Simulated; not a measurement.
# Simulated STM of Nb(100)-p(2x2)-N, hollow site

What would an STM show on Nb(100)-p(2x2)-N, hollow site at several biases?

Main program and level: unnamed code; plane-wave DFT, PBE, built-in PAW, in the first sound run; inputs show where later runs differ.

Most raw output is cut from this account.

## (1) Starting point

The cell holds 21 atoms: 20 Nb and 1 N. Cell: a = 6.600 Å, b = 6.600 Å, c = 24.146 Å, α = 90.0°, β = 90.0°, γ = 90.0°. Vacuum lies along c.

## (2) Relaxation

The structure is relaxed first, because levels and dipoles at a surface follow the positions of the outer atoms.

File input.yaml:

```yaml
crystal:
  lattice:
    - [6.6, 0.0, 0.0]
    - [0.0, 6.6, 0.0]
    - [0.0, 0.0, 24.1462600113]
  atoms:
    - { symbol: Nb, position: [0.0, 0.0, 0.3520213895] }
    - { symbol: Nb, position: [0.0, 0.5, 0.3520213895] }
    - { symbol: Nb, position: [0.5, 0.0, 0.3520213895] }
    - { symbol: Nb, position: [0.5, 0.5, 0.3520213895] }
    - { symbol: Nb, position: [0.25, 0.25, 0.4203549533] }
    - { symbol: Nb, position: [0.25, 0.75, 0.4203549533] }
    - { symbol: Nb, position: [0.75, 0.25, 0.4203549533] }
    - { symbol: Nb, position: [0.75, 0.75, 0.4203549533] }
    - { symbol: Nb, position: [0.0, 0.0, 0.4886885172] }
    - { symbol: Nb, position: [0.0, 0.5, 0.4886885172] }
    - { symbol: Nb, position: [0.5, 0.0, 0.4886885172] }
    - { symbol: Nb, position: [0.5, 0.5, 0.4886885172] }
    - { symbol: Nb, position: [0.25, 0.25, 0.557022081] }
    - { symbol: Nb, position: [0.25, 0.75, 0.557022081] }
    - { symbol: Nb, position: [0.75, 0.25, 0.557022081] }
    - { symbol: Nb, position: [0.75, 0.75, 0.557022081] }
    - { symbol: Nb, position: [0.0, 0.0, 0.6253556448] }
    - { symbol: Nb, position: [0.0, 0.5, 0.6253556448] }
    - { symbol: Nb, position: [0.5, 0.0, 0.6253556448] }
    - { symbol: Nb, position: [0.5, 0.5, 0.6253556448] }
    - { symbol: "N", position: [0.25, 0.25, 0.6479786105] }
kpoints:
  mp_grid: { grid: [4, 4, 1] }
hamiltonian:
  xc: pbe
scf:
  occupations: { method: fermi_dirac, width: 0.1 }
  convergence: { dr2_threshold: 1.0e-08 }
efield:
  axis: 3
  dipole_correction: true
  ramp_position: 0.97
  ramp_width: 0.06
relax:
  f_tol: 0.015
  max_steps: 90
  constraints: [{ sites: [0, 1, 2, 3, 4, 5, 6, 7] }]
output:
  write_potential: true
  write_density: true
  volumetric_format: npy
```

Run with:

```bash
$ dft run input.yaml --threads 4 --pin off --max-ram 12288MiB --backend cpu --events-out ev --progress --plain --runs-dir out
```

Elapsed: 72 s, on 4 threads of Intel Xeon 6975P-C (Granite Rapids), shared host; peak memory 3.2 GiB; 4.6 min of CPU time.

This run has no spin polarisation although its electron count is odd.

Relaxation path:

```
step  energy less that of the first step (eV)  largest force component (eV/Å)
   1                                   0.0000                          1.1811
   2                                  -0.8101                          1.0763
   3                                  -0.9929                          0.2407
   4                                  -1.0145                          0.0925
   5                                  -1.0174                          0.0386
   6                                  -1.0175                          0.0083
```

Forces are held to the 8 operations that the run works with; a distortion that breaks them can't arise in this run.

The atoms that moved most (Å):

```
atom      dx      dy      dz  length
Nb20  -0.147  -0.147  -0.048   0.214
Nb19  -0.147   0.147  -0.048   0.214
Nb18   0.147  -0.147  -0.048   0.214
Nb17   0.147   0.147  -0.048   0.214
Nb13   0.000   0.000  -0.180   0.180
 N21   0.000   0.000  -0.138   0.138
Nb16   0.000   0.000   0.113   0.113
Nb14   0.000   0.000   0.087   0.087
```

This step gave:

| Item | Value |
| --- | --- |
| energy at zero smearing | -91419.2813 eV |
| work function, upper face | 3.594 eV |
| work function, lower face | 3.725 eV |
| dipole along the normal | 0.03150 e·Å |
| step between the vacuum levels | -0.1309 eV |

The relaxation took 6 steps and lowered the energy by 1.0 eV; the largest force on the free atoms ends at 0.0083 eV/Å.

The work function of the upper face is 3.59 eV.

## (3) Band densities for the images

This step: plane-wave DFT, PBE, built-in PAW; Tersoff-Hamann images.

In the Tersoff-Hamann model the current follows the density of the states between the Fermi level and the bias, at the tip's place. That density is a faint tail, so the mesh is dense, empty bands are added and converged tightly, and narrow windows give the spectrum.

File input.yaml:

```yaml
crystal:
  lattice:
    - [6.6, 0.0, 0.0]
    - [0.0, 6.6, 0.0]
    - [0.0, 0.0, 24.1462600113]
  atoms:
    - { symbol: Nb, position: [0.0, 0.0, 0.3520213895] }
    - { symbol: Nb, position: [0.0, 0.5, 0.3520213895] }
    - { symbol: Nb, position: [0.5, 0.0, 0.3520213895] }
    - { symbol: Nb, position: [0.5, 0.5, 0.3520213895] }
    - { symbol: Nb, position: [0.25, 0.25, 0.4203549533] }
    - { symbol: Nb, position: [0.25, 0.75, 0.4203549533] }
    - { symbol: Nb, position: [0.75, 0.25, 0.4203549533] }
    - { symbol: Nb, position: [0.75, 0.75, 0.4203549533] }
    - { symbol: Nb, position: [-0.0037959049, -0.0037959049, 0.4886717356] }
    - { symbol: Nb, position: [-0.0037959049, 0.5037959049, 0.4886717356] }
    - { symbol: Nb, position: [0.5037959049, -0.0037959049, 0.4886717356] }
    - { symbol: Nb, position: [0.5037959049, 0.5037959049, 0.4886717356] }
    - { symbol: Nb, position: [0.25, 0.25, 0.5495681735] }
    - { symbol: Nb, position: [0.25, 0.75, 0.5606412255] }
    - { symbol: Nb, position: [0.75, 0.25, 0.5606412255] }
    - { symbol: Nb, position: [0.75, 0.75, 0.5616814284] }
    - { symbol: Nb, position: [0.0223327864, 0.0223327864, 0.6233713644] }
    - { symbol: Nb, position: [0.0223327864, 0.4776672136, 0.6233713644] }
    - { symbol: Nb, position: [0.4776672136, 0.0223327864, 0.6233713644] }
    - { symbol: Nb, position: [0.4776672136, 0.4776672136, 0.6233713644] }
    - { symbol: "N", position: [0.25, 0.25, 0.6422437723] }
kpoints:
  mp_grid: { grid: [10, 10, 1] }
hamiltonian:
  xc: pbe
scf:
  occupations: { method: fermi_dirac, width: 0.05 }
  convergence: { dr2_threshold: 1.0e-09 }
  n_extra_bands: 39
efield:
  axis: 3
  dipole_correction: true
  ramp_position: 0.97
  ramp_width: 0.06
output:
  band_densities:
    - { e_range: [-0.05, 0] }
    - { e_range: [-0.4, 0] }
    - { e_range: [-1.2, 0] }
    - { e_range: [0, 0.05] }
    - { e_range: [0, 0.4] }
    - { e_range: [0, 1.2] }
    - { e_range: [-2.0, -1.8] }
    - { e_range: [-1.8, -1.6] }
    - { e_range: [-1.6, -1.4] }
    - { e_range: [-1.4, -1.2] }
    - { e_range: [-1.2, -1.0] }
    - { e_range: [-1.0, -0.8] }
    - { e_range: [-0.8, -0.6] }
    - { e_range: [-0.6, -0.4] }
    - { e_range: [-0.4, -0.2] }
    - { e_range: [-0.2, 0.0] }
    - { e_range: [0.0, 0.2] }
    - { e_range: [0.2, 0.4] }
    - { e_range: [0.4, 0.6] }
    - { e_range: [0.6, 0.8] }
    - { e_range: [0.8, 1.0] }
    - { e_range: [1.0, 1.2] }
    - { e_range: [1.2, 1.4] }
    - { e_range: [1.4, 1.6] }
    - { e_range: [1.6, 1.8] }
    - { e_range: [1.8, 2.0] }
  band_residual_tolerance: 0.0001
  dos: { projected: true, e_range: [-5, 4] }
  write_potential: true
  write_density: true
  volumetric_format: npy
```

The job ended after 2.3 min (4 threads; peak memory 5.8 GiB; 9.2 min of CPU time).

Numbers from this step:

```
energy at zero smearing        : -91419.2953 eV
work function, upper face      : 3.623 eV
work function, lower face      : 3.731 eV
dipole along the normal        : 0.02586 e·Å
decay constant at -0.05 V      : 1.015 Å⁻¹
decay constant at -0.4 V       : 1.068 Å⁻¹
decay constant at -1.2 V       : 1.073 Å⁻¹
decay constant at +0.05 V      : 1.070 Å⁻¹
decay constant at +0.4 V       : 0.9431 Å⁻¹
decay constant at +1.2 V       : 0.8848 Å⁻¹
step between the vacuum levels : -0.1074 eV
```

Tip height over the top atom over a1 and a2. Constant current at the density 9.217e-06 e/Å^3, sample bias +0.4 V.

Ten even steps from '0' (4.07 Å) to '9' (4.58 Å):
```
88777777778899999999998
98888888888999999999999
99998888899999999999999
99999999999999999999999
99999999999999999999999
99999999999999999999999
99999999999999999999999
99999999999999999999999
99999989999999999999999
99888888888999999999999
88877777778899999999999
87766666677889999999998
77655445566788999999988
76543333456778999999987
65432112345678999999887
65421001235678999999887
65320000134678899999887
65321000134678999999887
65421101235678999999887
75432222345678999999987
76544334456788999999987
77655555567789999999988
87776666677889999999998
```
Columns: a1 from 0 to 0.978; rows upwards: a2 from 0 to 0.978.

Tip height over the top atom over a1 and a2. Constant current at the density 1.250e-04 e/Å^3, sample bias -0.4 V.

Ten even steps from '0' (2.09 Å) to '9' (3.07 Å):
```
99999999999999999999999
99999999999999999999999
99999999999999999999999
99999999999999999999999
99999999999999999999999
99999999999999999999999
99999999999999999999999
99999999999999999999999
99999999999999999999999
99999999999999999999999
99999999999999999999999
99988888899999999999999
99887777788999999999999
98776656678999999999999
88764444567899999999999
87653112467899999999999
87642001457899999999999
87642001467899999999999
87653223467899999999999
98765445678899999999999
98876666778999999999999
99887777889999999999999
99998888899999999999999
```
Columns: a1 from 0 to 0.978; rows upwards: a2 from 0 to 0.978.

Tip height over the top atom over a1 and a2. Constant current at the density 5.143e-06 e/Å^3, sample bias -0.4 V.

Ten even steps from '_' (3.89 Å) to '@' (4.62 Å):
```
%%%%################%%%%%%@@@@@@@@@@@@@@@@@@%%
%%%%%%%%%%####%%%%%%%%%%@@@@@@@@@@@@@@@@@@@@@@
@@@@%%%%%%%%%%%%%%%%%%@@@@@@@@@@@@@@@@@@@@@@@@
@@@@@@@@%%%%%%%%%%@@@@@@@@@@@@@@@@@@@@@@@@@@@@
@@@@@@@@@@@@@@@@@@@@@@@@@@@@@@@@@@@@@@@@@@@@@@
@@@@@@@@@@@@@@@@@@@@@@@@@@@@@@@@@@@@@@@@@@@@@@
@@@@@@@@@@@@@@@@@@@@@@@@@@@@@@@@@@@@@@@@@@@@@@
@@@@@@@@%%%%%%%%@@@@@@@@@@@@@@@@@@@@@@@@@@@@@@
@@@@%%%%%%%%%%%%%%%%@@@@@@@@@@@@@@@@@@@@@@@@@@
@@%%%%%%%%%%%%%%%%%%%%%%@@@@@@@@@@@@@@@@@@@@@@
%%%%%%############%%%%%%%%@@@@@@@@@@@@@@@@@@%%
%%######**********####%%%%%%@@@@@@@@@@@@@@%%%%
####****++++++++****####%%%%@@@@@@@@@@@@%%%%%%
##****++========++++**##%%%%%%@@@@@@@@@@%%%%##
##**++==--::::----++****##%%%%@@@@@@@@%%%%%%##
**++==--::..__..--==++**##%%%%%%@@@@@@%%%%%%##
**++==::..______::==++**##%%%%%%@@@@@@%%%%####
**++==::..____..::==++**##%%%%%%@@@@@@%%%%####
****==--::....::--==++**##%%%%%%@@@@@@%%%%%%##
##**++==--::::--==++**####%%%%@@@@@@@@@@%%%%##
##****++========++****##%%%%%%@@@@@@@@@@%%%%##
%%##******++++++****####%%%%@@@@@@@@@@@@@@%%%%
%%%%####********######%%%%@@@@@@@@@@@@@@@@%%%%
```
Columns: a1 from 0 to 0.978; rows upwards: a2 from 0 to 0.978.

Tip height over the top atom over a1 and a2. Constant current at the density 1.125e-05 e/Å^3, sample bias -1.2 V.

Values in Å, 12 rows by 16 columns, each cell a mean:
```
4.52 4.48 4.45 4.42 4.42 4.43 4.46 4.50 4.54 4.58 4.61 4.62 4.63 4.61 4.59 4.55
4.57 4.54 4.51 4.50 4.49 4.50 4.52 4.56 4.59 4.62 4.64 4.66 4.66 4.65 4.62 4.60
4.60 4.57 4.54 4.53 4.53 4.54 4.55 4.58 4.61 4.64 4.66 4.68 4.68 4.67 4.65 4.62
4.59 4.57 4.54 4.53 4.53 4.53 4.55 4.58 4.61 4.64 4.66 4.68 4.68 4.67 4.64 4.62
4.57 4.53 4.50 4.49 4.49 4.50 4.52 4.55 4.58 4.62 4.64 4.65 4.66 4.64 4.62 4.59
4.51 4.47 4.43 4.41 4.40 4.42 4.45 4.49 4.53 4.58 4.60 4.62 4.62 4.61 4.58 4.55
4.44 4.39 4.32 4.28 4.28 4.30 4.35 4.42 4.47 4.53 4.56 4.58 4.58 4.56 4.53 4.49
4.38 4.30 4.20 4.13 4.12 4.16 4.24 4.35 4.42 4.49 4.52 4.55 4.55 4.53 4.49 4.44
4.35 4.25 4.12 4.03 4.00 4.07 4.18 4.30 4.39 4.46 4.51 4.53 4.53 4.51 4.47 4.41
4.35 4.26 4.14 4.05 4.03 4.09 4.19 4.31 4.40 4.47 4.51 4.53 4.53 4.52 4.47 4.42
4.40 4.33 4.25 4.19 4.18 4.22 4.28 4.37 4.44 4.50 4.54 4.56 4.56 4.54 4.50 4.46
4.47 4.42 4.37 4.34 4.33 4.35 4.39 4.45 4.50 4.55 4.58 4.59 4.59 4.58 4.55 4.51
```
Columns: a1 from 0 to 0.978; rows upwards: a2 from 0 to 0.978.

Density over a1 and a2. Constant height 4.5 Å over the top atom, sample bias +0.4 V.

Ten even steps from '0' (0.43 × 1e-5 e/Å³) to '9' (1.08 × 1e-5 e/Å³):
```
87665555667788999999988
88777777778889999999998
98888888888999999999999
99999999999999999999999
99999999999999999999999
99999999999999999999999
99999999999999999999999
99999999999999999999999
99888888889999999999999
88877777778899999999998
87766666667889999999988
76654444556788999999987
65443333445678999999887
65332222234567899999876
54321111224567899999876
53210000123467899999875
53210000123467899999875
53210000123467899999875
53210000123467899999875
54321111234567899999876
65432222334678899999876
66543333455678999999887
76655555566788999999988
```
Columns: a1 from 0 to 0.978; rows upwards: a2 from 0 to 0.978.

Table of local density of states 4 A over the top atom by energy, zero at the Fermi level; values in e/(Å³ eV):

```
energy (eV)  mean over the cell  over N (atom 21)  over Nb (atom 17)
      -1.90              8.5e-6            4.7e-6             8.0e-6
      -1.70              8.2e-6            3.5e-6             7.9e-6
      -1.50              3.9e-6            2.6e-6             3.6e-6
      -1.30              6.8e-6            3.8e-6             6.2e-6
      -1.10              8.0e-6            2.5e-6             7.6e-6
      -0.90              9.5e-6            3.5e-6             9.2e-6
      -0.70              2.4e-5            9.0e-6             2.3e-5
      -0.50              4.9e-5            1.8e-5             4.9e-5
      -0.30              3.6e-5            7.9e-6             3.9e-5
      -0.10              3.9e-5            1.3e-5             3.9e-5
      -0.03              3.1e-5            1.5e-5             2.9e-5
       0.03              7.5e-6            2.9e-6             6.5e-6
       0.10              1.6e-5            6.9e-6             1.5e-5
       0.30              1.0e-4            4.4e-5             1.1e-4
       0.50              2.8e-4            2.0e-4             2.9e-4
       0.70              1.7e-4            1.2e-4             1.7e-4
       0.90              1.9e-4            1.8e-4             2.0e-4
       1.10              1.3e-4            1.4e-4             1.4e-4
       1.30              1.4e-4            1.4e-4             1.6e-4
       1.50              3.5e-4            4.1e-4             3.9e-4
       1.70              2.2e-4            2.4e-4             2.7e-4
       1.90              6.2e-4            2.8e-4             7.5e-4
```

States from 0 to 0.05 eV. Table of planar mean of the window's density by height over the top atom:

```
height over the top atom (Å)  planar mean of the window's density (e/Å³)
                        1.50                                      8.4e-5
                        1.75                                      4.8e-5
                        2.00                                      2.8e-5
                        2.25                                      1.6e-5
                        2.50                                      9.3e-6
                        2.75                                      5.4e-6
                        3.00                                      3.2e-6
                        3.25                                      1.9e-6
                        3.50                                      1.1e-6
                        3.75                                      6.4e-7
                        4.00                                      3.7e-7
                        4.25                                      2.2e-7
                        4.50                                      1.3e-7
                        4.75                                      7.5e-8
                        5.00                                      4.4e-8
                        5.25                                      2.6e-8
                        5.50                                      1.5e-8
                        5.75                                      8.7e-9
                        6.00                                      5.1e-9
                        6.25                                      2.9e-9
                        6.50                                      1.7e-9
                        6.75                                      1.0e-9
                        7.00                                     6.6e-10
```

Projected DOS per atom over height of the atomic layer and energy from the Fermi level. Layers: Nb4 Nb4 Nb4 Nb4 Nb4 N from below.

Values in states/eV, 22 rows by 6 columns, each cell a mean:
```
0.71 1.38 1.44 1.66 1.18 0.32
1.02 1.26 1.26 1.35 1.62 0.29
1.89 1.00 1.01 0.79 1.45 0.29
1.87 0.71 1.15 0.60 1.53 0.19
0.99 0.43 0.59 0.30 1.08 0.17
1.46 0.59 0.54 0.48 1.45 0.15
2.54 0.80 0.64 0.85 1.67 0.19
2.53 0.96 0.63 0.85 1.10 0.17
1.84 1.02 1.08 1.14 1.87 0.19
1.81 1.08 1.56 1.26 1.65 0.31
1.64 1.16 1.35 1.16 1.27 0.17
1.70 1.59 1.68 1.58 1.19 0.14
1.35 1.61 1.28 1.85 1.62 0.26
1.25 1.60 1.09 1.67 1.39 0.41
1.29 1.31 1.17 0.99 0.81 0.15
1.31 1.41 1.31 1.11 0.82 0.23
0.75 1.35 1.41 1.10 0.49 0.12
0.46 0.91 1.00 0.79 0.34 0.11
0.24 0.30 0.30 0.36 0.19 0.09
0.12 0.16 0.15 0.15 0.09 0.16
0.06 0.13 0.15 0.22 0.33 2.40
0.05 0.12 0.14 0.20 0.48 3.28
```
Columns: height of the atomic layer (Å) from 8.5 to 15.5 (not evenly spaced); rows upwards: energy from the Fermi level (eV) from -4.97 to 2.8.

Band density in the ca plane at fractional y = 0.250, with atoms of Nb and N within 0.2 Å of it.

Ten steps, logarithmic in the rise over the least value, from '0' (0.00 × 1e-2 Å⁻³) to '9' (1.01 × 1e-2 Å⁻³), each cell a mean:
```
55556665456776665556678886532100000000000000
55556776577766666677667776432100000000000000
44456789898766678988666655421100000000000000
44455689998666679998655444321100000000000000
44455579997566669997654443321100000000000000
44456789998666679998655554321100000000000000
55556787688766667877666765432100000000000000
55556665467766665566678876532100000000000000
55556664456777665555679986532100000000000000
55556665456777765445678876421000000000000000
54445666567777775544567765310000000000000000
44445678788777777775445654200000000000000000
44344589897677778997556875200000000000000000
44344589987677778897557885200000000000000000
44345689898777777886445764200000000000000000
54445677677777776664456654210000000000000000
55456665566777765444578875421000000000000000
55556655456677665445679986531000000000000000
```
Columns run along c (16.0 Å, from fractional 0.30 to 0.96 of the cell), rows up along a (6.6 Å). Atoms in or near the plane, at fractional coordinates: Nb at (0.42, 0.25), Nb at (0.42, 0.75), Nb at (0.55, 0.25), Nb at (0.56, 0.75), N at (0.64, 0.25).

Band density in the ca plane at fractional y = 0.250, with atoms of Nb and N within 0.2 Å of it.

Ten steps, logarithmic in the rise over the least value, from '0' (0.000 Å⁻³) to '9' (0.088 Å⁻³), each cell a mean:
```
55555555566666666556678876432100000000000000
45555666567666666667777765432100000000000000
44555688888666678888766655421100000000000000
44455589997555679998666554321100000000000000
44455579996555568998665554321100000000000000
44455689998666679998766654321100000000000000
44555677677666677677777665432100000000000000
55555565566666666556777776432100000000000000
55555555566666665545678876431100000000000000
55555555566666665444577765421000000000000000
55566666677766776555556654321000000000000000
45556688888767777886445654210000000000000000
44555589997667778996457774210000000000000000
44555589997667678986467875200000000000000000
44555689898667778986456764210000000000000000
45556677677767776665455654210000000000000000
55556655567666665444567765321000000000000000
55555555566666665545678876431100000000000000
```
Columns run along c (16.0 Å, from fractional 0.30 to 0.96 of the cell), rows up along a (6.6 Å). Atoms in or near the plane, at fractional coordinates: Nb at (0.42, 0.25), Nb at (0.42, 0.75), Nb at (0.55, 0.25), Nb at (0.56, 0.75), N at (0.64, 0.25).

Band density in the ca plane at fractional y = 0.250, with atoms of Nb and N within 0.2 Å of it.

Ten steps, logarithmic in the rise over the least value, from '0' (0.00 Å⁻³) to '9' (0.24 Å⁻³), each cell a mean:
```
45566666667766666556777765421000000000000000
45566666677766677667777665321000000000000000
45566789888766678888776654321000000000000000
45566689998655679999766544321000000000000000
45566689997655679998665544321000000000000000
45566789998666679998766554321000000000000000
45566677677766677777776654321000000000000000
45566666667766666666777765321000000000000000
55566666667766666556677765321000000000000000
45666666667666666555666664321000000000000000
45566776677767776565555554210000000000000000
45566788888777778886546654210000000000000000
45556689997667779997468874210000000000000000
45555689997667679997468875210000000000000000
45566689998777788986457764210000000000000000
45566777777777777676555654210000000000000000
45666666667766766555566654321000000000000000
55566666667666666556677765321000000000000000
```
Columns run along c (16.0 Å, from fractional 0.30 to 0.96 of the cell), rows up along a (6.6 Å). Atoms in or near the plane, at fractional coordinates: Nb at (0.42, 0.25), Nb at (0.42, 0.75), Nb at (0.55, 0.25), Nb at (0.56, 0.75), N at (0.64, 0.25).

By hand: a state at energy E under a flat barrier decays with κ = 0.512 √(barrier in eV) Å⁻¹. For the window at +0.05 V the mean barrier is 3.62 − (+0.03) = 3.60 eV, so κ = 0.97 Å⁻¹ for states at the zone centre; the fit gives 1.07 Å⁻¹. It is larger, as for states with momentum along the surface, which decay faster.

Over the biases and setpoints the corrugation runs from 0.16 to 1.2 Å.

(Part 1 of 2 ends here.)

[Logs are printed without paths, hosts, clocks, repeated set-up lines and the standing remarks that a program may print on its own settings, such as how far it seeks lower states.]

[Hosts, paths, dates, database ids (printed as entryN), source tags and the programs' standing remarks are cut or masked in the printed files.]
